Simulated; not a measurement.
# Simulated STM of V monolayer on Be(0001), started ferromagnetic

Wanted: filled- and empty-state images of V monolayer on Be(0001), started ferromagnetic.

Main program and level: unnamed code; plane-wave DFT, PBE, built-in PAW, in the first sound run; inputs show where later runs differ.

This is a report of a sequence of runs, with most program output left out.

## Step 1: The structure

The cell holds 10 atoms: 8 Be and 2 V. Its edges and angles: a = 4.580 Å, b = 2.290 Å, c = 24.177 Å, α = 90.0°, β = 90.0°, γ = 60.0°. Vacuum lies along c.

## Step 2: Relaxation

The structure is relaxed first, because levels and dipoles at a surface follow the positions of the outer atoms.

input.yaml reads:

```yaml
crystal:
  lattice:
    - [4.58, 0.0, 0.0]
    - [1.145, 1.9831981747, 0.0]
    - [0.0, 0.0, 24.17686]
  atoms:
    - { symbol: Be, position: [0.0, 0.0, 0.3515758457] }
    - { symbol: Be, position: [0.5, 0.0, 0.3515758457] }
    - { symbol: Be, position: [0.33333333, 0.66666667, 0.4257879228] }
    - { symbol: Be, position: [0.83333333, 0.66666667, 0.4257879228] }
    - { symbol: Be, position: [0.0, 0.0, 0.5] }
    - { symbol: Be, position: [0.5, 0.0, 0.5] }
    - { symbol: Be, position: [0.33333333, 0.66666667, 0.5742120772] }
    - { symbol: Be, position: [0.83333333, 0.66666667, 0.5742120772] }
    - { symbol: V, position: [0.0, 0.0, 0.6484241543], spin: 3.0 }
    - { symbol: V, position: [0.5, 0.0, 0.6484241543], spin: 3.0 }
magnetization:
  spin_polarized: true
kpoints:
  mp_grid: { grid: [7, 14, 1] }
hamiltonian:
  xc: pbe
scf:
  occupations: { method: fermi_dirac, width: 0.1 }
  convergence: { dr2_threshold: 1.0e-08 }
efield:
  axis: 3
  dipole_correction: true
  ramp_position: 0.97
  ramp_width: 0.06
relax:
  f_tol: 0.015
  max_steps: 90
  constraints: [{ sites: [0, 1, 2, 3] }]
output:
  write_potential: true
  write_density: true
  volumetric_format: npy
```

Command:

```sh
$ dft run input.yaml --threads 4 --pin off --max-ram 6144MiB --backend cpu --events-out ev --progress --plain --runs-dir out
```

It took 54 s on 4 threads of Arm Neoverse V2, shared host; peak memory 0.76 GiB.

Relaxation path:

| step | energy less that of the first step (eV) | largest force component (eV/Å) |
| --- | --- | --- |
| 1 | 0.0000 | 2.7133 |
| 2 | -0.6166 | 1.0750 |
| 3 | -0.7913 | 0.1401 |
| 4 | -0.7955 | 0.0143 |

Forces are held to the 4 operations that the run works with; a distortion that breaks them can't arise in this run.

The atoms that moved most (Å):

| atom | dx | dy | dz | length |
| --- | --- | --- | --- | --- |
| V10 | 0.000 | 0.000 | 0.386 | 0.386 |
| V9 | 0.000 | 0.000 | 0.386 | 0.386 |
| Be7 | 0.000 | 0.000 | 0.032 | 0.032 |
| Be8 | 0.000 | 0.000 | 0.032 | 0.032 |
| Be5 | 0.000 | 0.000 | 0.012 | 0.012 |
| Be6 | 0.000 | 0.000 | 0.012 | 0.012 |

Numbers from this step:

```yaml
energy_at_zero_smearing: -6563.0018 eV
work_function_upper_face: 5.998 eV
work_function_lower_face: 5.325 eV
dipole_along_the_normal: -0.03375 e·Å
step_between_the_vacuum_levels: 0.6725 eV
```

The relaxation took 4 steps and lowered the energy by 0.80 eV; the largest force on the free atoms ends at 0.014 eV/Å.

The work function of the upper face is 6.00 eV.

## Step 3: Band densities for the images

This step: plane-wave DFT, PBE, built-in PAW; Tersoff-Hamann images.

In the Tersoff-Hamann model the current follows the density of the states between the Fermi level and the bias, at the tip's place. That density is a faint tail, so the mesh is dense, empty bands are added and converged tightly, and narrow windows give the spectrum.

input.yaml reads:

```yaml
crystal:
  lattice:
    - [4.58, 0.0, 0.0]
    - [1.145, 1.9831981747, 0.0]
    - [0.0, 0.0, 24.17686]
  atoms:
    - { symbol: Be, position: [0.0, 0.0, 0.3515758457] }
    - { symbol: Be, position: [0.5, 0.0, 0.3515758457] }
    - { symbol: Be, position: [0.33333333, 0.66666667, 0.4257879228] }
    - { symbol: Be, position: [0.83333333, 0.66666667, 0.4257879228] }
    - { symbol: Be, position: [-6.5e-09, 6.5e-09, 0.5004815443] }
    - { symbol: Be, position: [0.4999999935, 6.5e-09, 0.5004815443] }
    - { symbol: Be, position: [0.3333333176, 0.6666666824, 0.5755341941] }
    - { symbol: Be, position: [0.8333333176, 0.6666666824, 0.5755341941] }
    - { symbol: V, position: [-2.07e-08, 2.07e-08, 0.6643789902], spin: 3.0 }
    - { symbol: V, position: [0.4999999793, 2.07e-08, 0.6643789902], spin: 3.0 }
magnetization:
  spin_polarized: true
kpoints:
  mp_grid: { grid: [18, 30, 1] }
hamiltonian:
  xc: pbe
scf:
  occupations: { method: fermi_dirac, width: 0.05 }
  convergence: { dr2_threshold: 1.0e-09 }
  n_extra_bands: 22
efield:
  axis: 3
  dipole_correction: true
  ramp_position: 0.97
  ramp_width: 0.06
output:
  band_densities:
    - { e_range: [-0.05, 0] }
    - { e_range: [-0.4, 0] }
    - { e_range: [-1.2, 0] }
    - { e_range: [0, 0.05] }
    - { e_range: [0, 0.4] }
    - { e_range: [0, 1.2] }
    - { e_range: [-2.0, -1.8] }
    - { e_range: [-1.8, -1.6] }
    - { e_range: [-1.6, -1.4] }
    - { e_range: [-1.4, -1.2] }
    - { e_range: [-1.2, -1.0] }
    - { e_range: [-1.0, -0.8] }
    - { e_range: [-0.8, -0.6] }
    - { e_range: [-0.6, -0.4] }
    - { e_range: [-0.4, -0.2] }
    - { e_range: [-0.2, 0.0] }
    - { e_range: [0.0, 0.2] }
    - { e_range: [0.2, 0.4] }
    - { e_range: [0.4, 0.6] }
    - { e_range: [0.6, 0.8] }
    - { e_range: [0.8, 1.0] }
    - { e_range: [1.0, 1.2] }
    - { e_range: [1.2, 1.4] }
    - { e_range: [1.4, 1.6] }
    - { e_range: [1.6, 1.8] }
    - { e_range: [1.8, 2.0] }
  band_residual_tolerance: 0.0001
  dos: { projected: true, e_range: [-5, 4] }
  write_potential: true
  write_density: true
  volumetric_format: npy
```

Run time: 3.4 min. Hardware: 4 threads; peak memory 4.9 GiB; 13 min of CPU time.

Numbers from this step:

```yaml
energy_at_zero_smearing: -6562.9916 eV
work_function_upper_face: 6.033 eV
work_function_lower_face: 5.319 eV
dipole_along_the_normal: -0.03583 e·Å
decay_constant_at_minus_0p05_v: 1.473 Å⁻¹
decay_constant_at_minus_0p4_v: 1.408 Å⁻¹
decay_constant_at_minus_1p2_v: 1.318 Å⁻¹
decay_constant_at_plus_0p05_v: 1.463 Å⁻¹
decay_constant_at_plus_0p4_v: 1.479 Å⁻¹
decay_constant_at_plus_1p2_v: 1.502 Å⁻¹
step_between_the_vacuum_levels: 0.7138 eV
```

Tip height over the top atom over a1 and a2. Constant current at the density 7.994e-06 e/Å^3, sample bias +0.4 V, tip polarisation 0.4 along the up spin.

Values in Å, 16 rows by 16 columns:
```
3.494 3.495 3.497 3.499 3.501 3.500 3.498 3.496 3.494 3.495 3.497 3.499 3.501 3.500 3.498 3.496
3.495 3.495 3.496 3.498 3.500 3.500 3.499 3.496 3.495 3.495 3.496 3.498 3.500 3.500 3.499 3.496
3.496 3.496 3.497 3.498 3.499 3.500 3.499 3.498 3.496 3.496 3.497 3.498 3.499 3.500 3.499 3.498
3.498 3.498 3.498 3.498 3.499 3.500 3.500 3.499 3.498 3.498 3.498 3.498 3.499 3.500 3.500 3.499
3.500 3.500 3.499 3.499 3.499 3.500 3.500 3.500 3.500 3.500 3.499 3.499 3.499 3.500 3.500 3.500
3.501 3.501 3.501 3.501 3.500 3.500 3.500 3.500 3.501 3.501 3.501 3.501 3.500 3.500 3.500 3.500
3.502 3.503 3.503 3.502 3.501 3.500 3.500 3.501 3.502 3.503 3.503 3.502 3.501 3.500 3.500 3.501
3.502 3.504 3.505 3.504 3.502 3.500 3.499 3.500 3.502 3.504 3.505 3.504 3.502 3.500 3.499 3.500
3.502 3.505 3.506 3.505 3.503 3.500 3.499 3.500 3.502 3.505 3.506 3.505 3.503 3.500 3.499 3.500
3.501 3.504 3.506 3.506 3.504 3.501 3.498 3.499 3.501 3.504 3.506 3.506 3.504 3.501 3.498 3.499
3.500 3.503 3.506 3.507 3.504 3.501 3.498 3.498 3.500 3.503 3.506 3.507 3.504 3.501 3.498 3.498
3.498 3.502 3.505 3.506 3.505 3.501 3.498 3.496 3.498 3.502 3.505 3.506 3.505 3.501 3.498 3.496
3.496 3.500 3.503 3.505 3.504 3.501 3.497 3.495 3.496 3.500 3.503 3.505 3.504 3.501 3.497 3.495
3.495 3.498 3.501 3.504 3.504 3.501 3.497 3.495 3.495 3.498 3.501 3.504 3.504 3.501 3.497 3.495
3.494 3.496 3.500 3.502 3.503 3.501 3.498 3.495 3.494 3.496 3.500 3.502 3.503 3.501 3.498 3.495
3.494 3.495 3.498 3.501 3.502 3.501 3.498 3.495 3.494 3.495 3.498 3.501 3.502 3.501 3.498 3.495
```
Columns: a1 from 0 to 0.938; rows upwards: a2 from 0 to 0.938.

Tip height over the top atom over a1 and a2. Constant current at the density 2.600e-05 e/Å^3, sample bias +1.2 V.

Ten even steps from '_' (3.488 Å) to '@' (3.506 Å):
```
__..--##%%%%++::__..--##%%%%++::
....--**%%%%**--....--**%%%%**--
::..--**%%@@##++::..--**%%@@##++
------**%%@@%%**------**%%@@%%**
**==++**%%@@@@##**==++**%%@@@@##
##****##%%@@@@%%##****##%%@@@@%%
%%######%%@@@@@@%%######%%@@@@@@
%%%%%%%%%%%%@@%%%%%%%%%%%%%%@@%%
%%%%%%%%%%%%%%%%%%%%%%%%%%%%%%%%
##%%@@@@%%########%%@@@@%%######
**##@@@@%%##++++**##@@@@%%##++++
++**%%@@%%**==--++**%%@@%%**==--
--++##@@%%**--::--++##@@%%**--::
..--**%%%%**--....--**%%%%**--..
__::++%%%%##--..__::++%%%%##--..
__..==##%%##==..__..==##%%##==..
```
Columns: a1 from 0 to 0.938; rows upwards: a2 from 0 to 0.938.

Tip height over the top atom over a1 and a2. Constant current at the density 2.600e-05 e/Å^3, sample bias +1.2 V, tip polarisation 0.4 along the up spin.

Ten even steps from '_' (3.488 Å) to '@' (3.506 Å):
```
__..--##%%%%++::__..--##%%%%++::
....--**%%%%**--....--**%%%%**--
::..--**%%@@##++::..--**%%@@##++
------**%%@@%%**------**%%@@%%**
**==++**%%@@@@##**==++**%%@@@@##
##****##%%@@@@%%##****##%%@@@@%%
%%######%%@@@@@@%%######%%@@@@@@
%%%%%%%%%%%%@@%%%%%%%%%%%%%%@@%%
%%%%%%%%%%%%%%%%%%%%%%%%%%%%%%%%
##%%@@@@%%########%%@@@@%%######
**##@@@@%%##++++**##@@@@%%##++++
++**%%@@%%**==--++**%%@@%%**==--
--++##@@%%**--::--++##@@%%**--::
..--**%%%%**--....--**%%%%**--..
__::++%%%%##--..__::++%%%%##--..
__..==##%%##==..__..==##%%##==..
```
Columns: a1 from 0 to 0.938; rows upwards: a2 from 0 to 0.938.

Tip height over the top atom over a1 and a2. Constant current at the density 1.290e-06 e/Å^3, sample bias -0.05 V, tip polarisation 0.4 along the up spin.

Values in Å, 16 rows by 16 columns:
```
3.496 3.496 3.496 3.497 3.497 3.496 3.496 3.496 3.496 3.496 3.496 3.497 3.497 3.496 3.496 3.496
3.498 3.497 3.497 3.496 3.496 3.497 3.497 3.497 3.498 3.497 3.497 3.496 3.496 3.497 3.497 3.497
3.499 3.499 3.498 3.497 3.496 3.497 3.498 3.499 3.499 3.499 3.498 3.497 3.496 3.497 3.498 3.499
3.502 3.501 3.499 3.498 3.497 3.498 3.499 3.501 3.502 3.501 3.499 3.498 3.497 3.498 3.499 3.501
3.504 3.503 3.501 3.499 3.498 3.498 3.500 3.503 3.504 3.503 3.501 3.499 3.498 3.498 3.500 3.503
3.506 3.505 3.503 3.501 3.499 3.499 3.501 3.504 3.506 3.505 3.503 3.501 3.499 3.499 3.501 3.504
3.507 3.507 3.505 3.502 3.500 3.499 3.501 3.504 3.507 3.507 3.505 3.502 3.500 3.499 3.501 3.504
3.507 3.508 3.507 3.504 3.500 3.499 3.500 3.504 3.507 3.508 3.507 3.504 3.500 3.499 3.500 3.504
3.506 3.508 3.507 3.505 3.501 3.499 3.500 3.503 3.506 3.508 3.507 3.505 3.501 3.499 3.500 3.503
3.505 3.507 3.507 3.505 3.501 3.499 3.499 3.501 3.505 3.507 3.507 3.505 3.501 3.499 3.499 3.501
3.503 3.506 3.506 3.504 3.501 3.498 3.498 3.500 3.503 3.506 3.506 3.504 3.501 3.498 3.498 3.500
3.501 3.504 3.505 3.504 3.501 3.498 3.496 3.498 3.501 3.504 3.505 3.504 3.501 3.498 3.496 3.498
3.499 3.501 3.503 3.502 3.500 3.497 3.496 3.496 3.499 3.501 3.503 3.502 3.500 3.497 3.496 3.496
3.497 3.499 3.501 3.501 3.499 3.497 3.495 3.495 3.497 3.499 3.501 3.501 3.499 3.497 3.495 3.495
3.496 3.497 3.499 3.499 3.498 3.496 3.495 3.495 3.496 3.497 3.499 3.499 3.498 3.496 3.495 3.495
3.496 3.496 3.497 3.498 3.497 3.496 3.495 3.495 3.496 3.496 3.497 3.498 3.497 3.496 3.495 3.495
```
Columns: a1 from 0 to 0.938; rows upwards: a2 from 0 to 0.938.

Density over a1 and a2. Constant height 3.5 Å over the top atom, sample bias +0.4 V, tip polarisation 0.4 along the up spin.

Values in units of 1e-6 e/Å³, 16 rows by 16 columns:
```
7.9 7.9 7.9 8.0 8.0 8.0 8.0 7.9 7.9 7.9 7.9 8.0 8.0 8.0 8.0 7.9
7.9 7.9 7.9 8.0 8.0 8.0 8.0 7.9 7.9 7.9 7.9 8.0 8.0 8.0 8.0 7.9
7.9 7.9 7.9 8.0 8.0 8.0 8.0 7.9 7.9 7.9 7.9 8.0 8.0 8.0 8.0 7.9
7.9 7.9 7.9 8.0 8.0 8.0 8.0 8.0 7.9 7.9 7.9 8.0 8.0 8.0 8.0 8.0
8.0 8.0 8.0 8.0 8.0 8.0 8.0 8.0 8.0 8.0 8.0 8.0 8.0 8.0 8.0 8.0
8.0 8.0 8.0 8.0 8.0 8.0 8.0 8.0 8.0 8.0 8.0 8.0 8.0 8.0 8.0 8.0
8.0 8.1 8.1 8.0 8.0 8.0 8.0 8.0 8.0 8.1 8.1 8.0 8.0 8.0 8.0 8.0
8.1 8.1 8.1 8.1 8.0 8.0 8.0 8.0 8.1 8.1 8.1 8.1 8.0 8.0 8.0 8.0
8.0 8.1 8.1 8.1 8.1 8.0 8.0 8.0 8.0 8.1 8.1 8.1 8.1 8.0 8.0 8.0
8.0 8.1 8.1 8.1 8.1 8.0 8.0 8.0 8.0 8.1 8.1 8.1 8.1 8.0 8.0 8.0
8.0 8.1 8.1 8.1 8.1 8.0 7.9 7.9 8.0 8.1 8.1 8.1 8.1 8.0 7.9 7.9
7.9 8.0 8.1 8.1 8.1 8.0 7.9 7.9 7.9 8.0 8.1 8.1 8.1 8.0 7.9 7.9
7.9 8.0 8.1 8.1 8.1 8.0 7.9 7.9 7.9 8.0 8.1 8.1 8.1 8.0 7.9 7.9
7.9 7.9 8.0 8.1 8.1 8.0 7.9 7.9 7.9 7.9 8.0 8.1 8.1 8.0 7.9 7.9
7.9 7.9 8.0 8.1 8.1 8.0 7.9 7.9 7.9 7.9 8.0 8.1 8.1 8.0 7.9 7.9
7.8 7.9 7.9 8.0 8.0 8.0 7.9 7.9 7.8 7.9 7.9 8.0 8.0 8.0 7.9 7.9
```
Columns: a1 from 0 to 0.938; rows upwards: a2 from 0 to 0.938.

Table of local density of states 4 A over the top atom by energy, zero at the Fermi level; values in e/(Å³ eV):

| energy (eV) | mean over the cell | over the first top atom | over the second top atom | over V (atom 9) | over Be (atom 7) |
| --- | --- | --- | --- | --- | --- |
| -1.90 | 2.6e-6 | 2.3e-6 | 2.3e-6 | 2.3e-6 | 2.7e-6 |
| -1.70 | 1.9e-6 | 1.8e-6 | 1.8e-6 | 1.8e-6 | 2.0e-6 |
| -1.50 | 1.4e-6 | 1.3e-6 | 1.3e-6 | 1.3e-6 | 1.5e-6 |
| -1.30 | 2.3e-7 | 1.8e-7 | 1.8e-7 | 1.8e-7 | 2.6e-7 |
| -1.10 | 2.4e-6 | 2.3e-6 | 2.3e-6 | 2.3e-6 | 2.5e-6 |
| -0.90 | 7.1e-6 | 6.9e-6 | 6.9e-6 | 6.9e-6 | 7.2e-6 |
| -0.70 | 5.9e-5 | 5.8e-5 | 5.8e-5 | 5.8e-5 | 5.9e-5 |
| -0.50 | 5.5e-4 | 5.5e-4 | 5.5e-4 | 5.5e-4 | 5.5e-4 |
| -0.30 | 3.2e-5 | 3.2e-5 | 3.2e-5 | 3.2e-5 | 3.2e-5 |
| -0.10 | 1.0e-5 | 1.0e-5 | 1.0e-5 | 1.0e-5 | 1.0e-5 |
| -0.03 | 6.0e-6 | 5.9e-6 | 5.9e-6 | 5.9e-6 | 6.0e-6 |
| 0.03 | 5.0e-6 | 5.0e-6 | 5.0e-6 | 5.0e-6 | 5.1e-6 |
| 0.10 | 4.2e-6 | 4.2e-6 | 4.2e-6 | 4.2e-6 | 4.2e-6 |
| 0.30 | 5.0e-6 | 4.9e-6 | 4.9e-6 | 4.9e-6 | 5.0e-6 |
| 0.50 | 3.5e-6 | 3.4e-6 | 3.4e-6 | 3.4e-6 | 3.6e-6 |
| 0.70 | 5.3e-6 | 5.2e-6 | 5.2e-6 | 5.2e-6 | 5.4e-6 |
| 0.90 | 4.3e-6 | 4.2e-6 | 4.2e-6 | 4.2e-6 | 4.4e-6 |
| 1.10 | 6.8e-6 | 6.7e-6 | 6.7e-6 | 6.7e-6 | 7.0e-6 |
| 1.30 | 8.4e-6 | 8.5e-6 | 8.5e-6 | 8.5e-6 | 8.5e-6 |
| 1.50 | 9.7e-6 | 1.0e-5 | 1.0e-5 | 1.0e-5 | 9.9e-6 |
| 1.70 | 5.3e-6 | 6.5e-6 | 6.5e-6 | 6.5e-6 | 5.9e-6 |
| 1.90 | 6.6e-6 | 7.5e-6 | 7.5e-6 | 7.5e-6 | 6.2e-6 |

Table of spin polarisation of the vacuum states at 4 A by energy, zero at the Fermi level:

| energy (eV) | mean over the cell | over the first top atom | over the second top atom | over V (atom 9) | over Be (atom 7) |
| --- | --- | --- | --- | --- | --- |
| -1.90 | 5.5e-6 | 6.0e-6 | 6.0e-6 | 6.0e-6 | 5.3e-6 |
| -1.70 | 4.8e-6 | 5.2e-6 | 5.2e-6 | 5.2e-6 | 4.6e-6 |
| -1.50 | 5.6e-6 | 5.9e-6 | 5.9e-6 | 5.9e-6 | 5.1e-6 |
| -1.30 | 2.6e-6 | 4.4e-6 | 4.4e-6 | 4.4e-6 | 8.9e-7 |
| -1.10 | 1.8e-6 | 1.9e-6 | 1.9e-6 | 1.9e-6 | 1.7e-6 |
| -0.90 | 2.4e-6 | 2.4e-6 | 2.4e-6 | 2.4e-6 | 2.3e-6 |
| -0.70 | 1.4e-6 | 1.3e-6 | 1.3e-6 | 1.3e-6 | 1.4e-6 |
| -0.50 | -1.2e-6 | -1.2e-6 | -1.2e-6 | -1.2e-6 | -1.2e-6 |
| -0.30 | 2.3e-6 | 2.2e-6 | 2.2e-6 | 2.2e-6 | 2.3e-6 |
| -0.10 | 5.3e-7 | 5.0e-7 | 5.0e-7 | 5.0e-7 | 5.5e-7 |
| -0.03 | -1.7e-6 | -1.8e-6 | -1.8e-6 | -1.8e-6 | -1.7e-6 |
| 0.03 | -1.6e-6 | -1.5e-6 | -1.5e-6 | -1.5e-6 | -1.5e-6 |
| 0.10 | -4.8e-7 | -3.0e-7 | -3.0e-7 | -3.0e-7 | -7.2e-7 |
| 0.30 | -8.9e-7 | -6.8e-7 | -6.8e-7 | -6.8e-7 | -9.5e-7 |
| 0.50 | -1.5e-6 | 1.5e-6 | 1.5e-6 | 1.5e-6 | -3.7e-6 |
| 0.70 | -1.1e-5 | -8.2e-6 | -8.2e-6 | -8.2e-6 | -1.1e-5 |
| 0.90 | -3.2e-6 | -8.6e-6 | -8.6e-6 | -8.6e-6 | 3.6e-6 |
| 1.10 | -7.9e-6 | -1.1e-5 | -1.1e-5 | -1.1e-5 | -8.2e-6 |
| 1.30 | -3.9e-6 | -3.7e-6 | -3.7e-6 | -3.7e-6 | -4.3e-6 |
| 1.50 | -2.0e-6 | -3.8e-7 | -3.8e-7 | -3.8e-7 | -2.8e-6 |
| 1.70 | -2.4e-6 | -7.7e-7 | -7.7e-7 | -7.7e-7 | -4.3e-6 |
| 1.90 | -8.0e-7 | 8.9e-7 | 8.9e-7 | 8.9e-7 | 2.5e-7 |

States from -0.05 to 0 eV. Planar mean of the window's density against height over the top atom:

| height over the top atom (Å) | planar mean of the window's density (e/Å³) |
| --- | --- |
| 1.50 | 3.6e-4 |
| 1.75 | 1.9e-4 |
| 2.00 | 9.4e-5 |
| 2.25 | 4.7e-5 |
| 2.50 | 2.3e-5 |
| 2.75 | 1.1e-5 |
| 3.00 | 5.5e-6 |
| 3.25 | 2.7e-6 |
| 3.50 | 1.3e-6 |
| 3.75 | 6.2e-7 |
| 4.00 | 3.0e-7 |
| 4.25 | 1.4e-7 |
| 4.50 | 6.8e-8 |
| 4.75 | 3.2e-8 |
| 5.00 | 1.5e-8 |
| 5.25 | 7.1e-9 |
| 5.50 | 3.3e-9 |
| 5.75 | 1.6e-9 |
| 6.00 | 7.4e-10 |
| 6.25 | 3.5e-10 |
| 6.50 | 1.6e-10 |
| 6.75 | 7.8e-11 |

Projected DOS per atom over height of the atomic layer and energy from the Fermi level. Layers: Be2 Be2 Be2 Be2 V2 from below.

Ten even steps from '_' (0.01 states/eV) to '@' (1.80 states/eV), each cell a mean:
```
________--
________##
..____..@@
______..%%
________%%
________##
________##
________++
________**
________++
________@@
________%%
________::
________++
..______%%
________%%
________**
..______**
________==
________::
________..
__________
```
Columns: height of the atomic layer (Å) from 8.5 to 16.1 (not evenly spaced); rows upwards: energy from the Fermi level (eV) from -4.97 to 3.92.

Band density in the ca plane at fractional y = 0.000, with atoms of Be and V within 0.2 Å of it.

Ten steps, logarithmic in the rise over the least value, from '0' (0.00 × 1e-2 Å⁻³) to '9' (4.77 × 1e-2 Å⁻³), each cell a mean:
```
12232222332222111122223589752100000000000000
11233222222112222112222356532100000000000000
11233212221111221111122345432100000000000000
11233212222112221111122355532100000000000000
11233222332222211112223478642100000000000000
12232122333222111122223689852100000000000000
12232222332222111122223589752100000000000000
11233222222112222112222357532100000000000000
11233212221111221111122345432100000000000000
11233212222112221111122345532100000000000000
11233222332222211112223478642100000000000000
12232122333222111122223689853100000000000000
```
Columns run along c (16.0 Å, from fractional 0.29 to 0.95 of the cell), rows up along a (4.6 Å). Atoms in or near the plane, at fractional coordinates: Be at (0.35, 0.00), Be at (0.35, 0.50), Be at (0.50, 0.00), Be at (0.50, 0.50), V at (0.66, 0.00), V at (0.66, 0.50).

[end of part 1 of 2]

[Logs are printed without paths, hosts, clocks, repeated set-up lines and the standing remarks that a program may print on its own settings, such as how far it seeks lower states.]

[Hosts, paths, dates, database ids (printed as entryN), source tags and the programs' standing remarks are cut or masked in the printed files.]
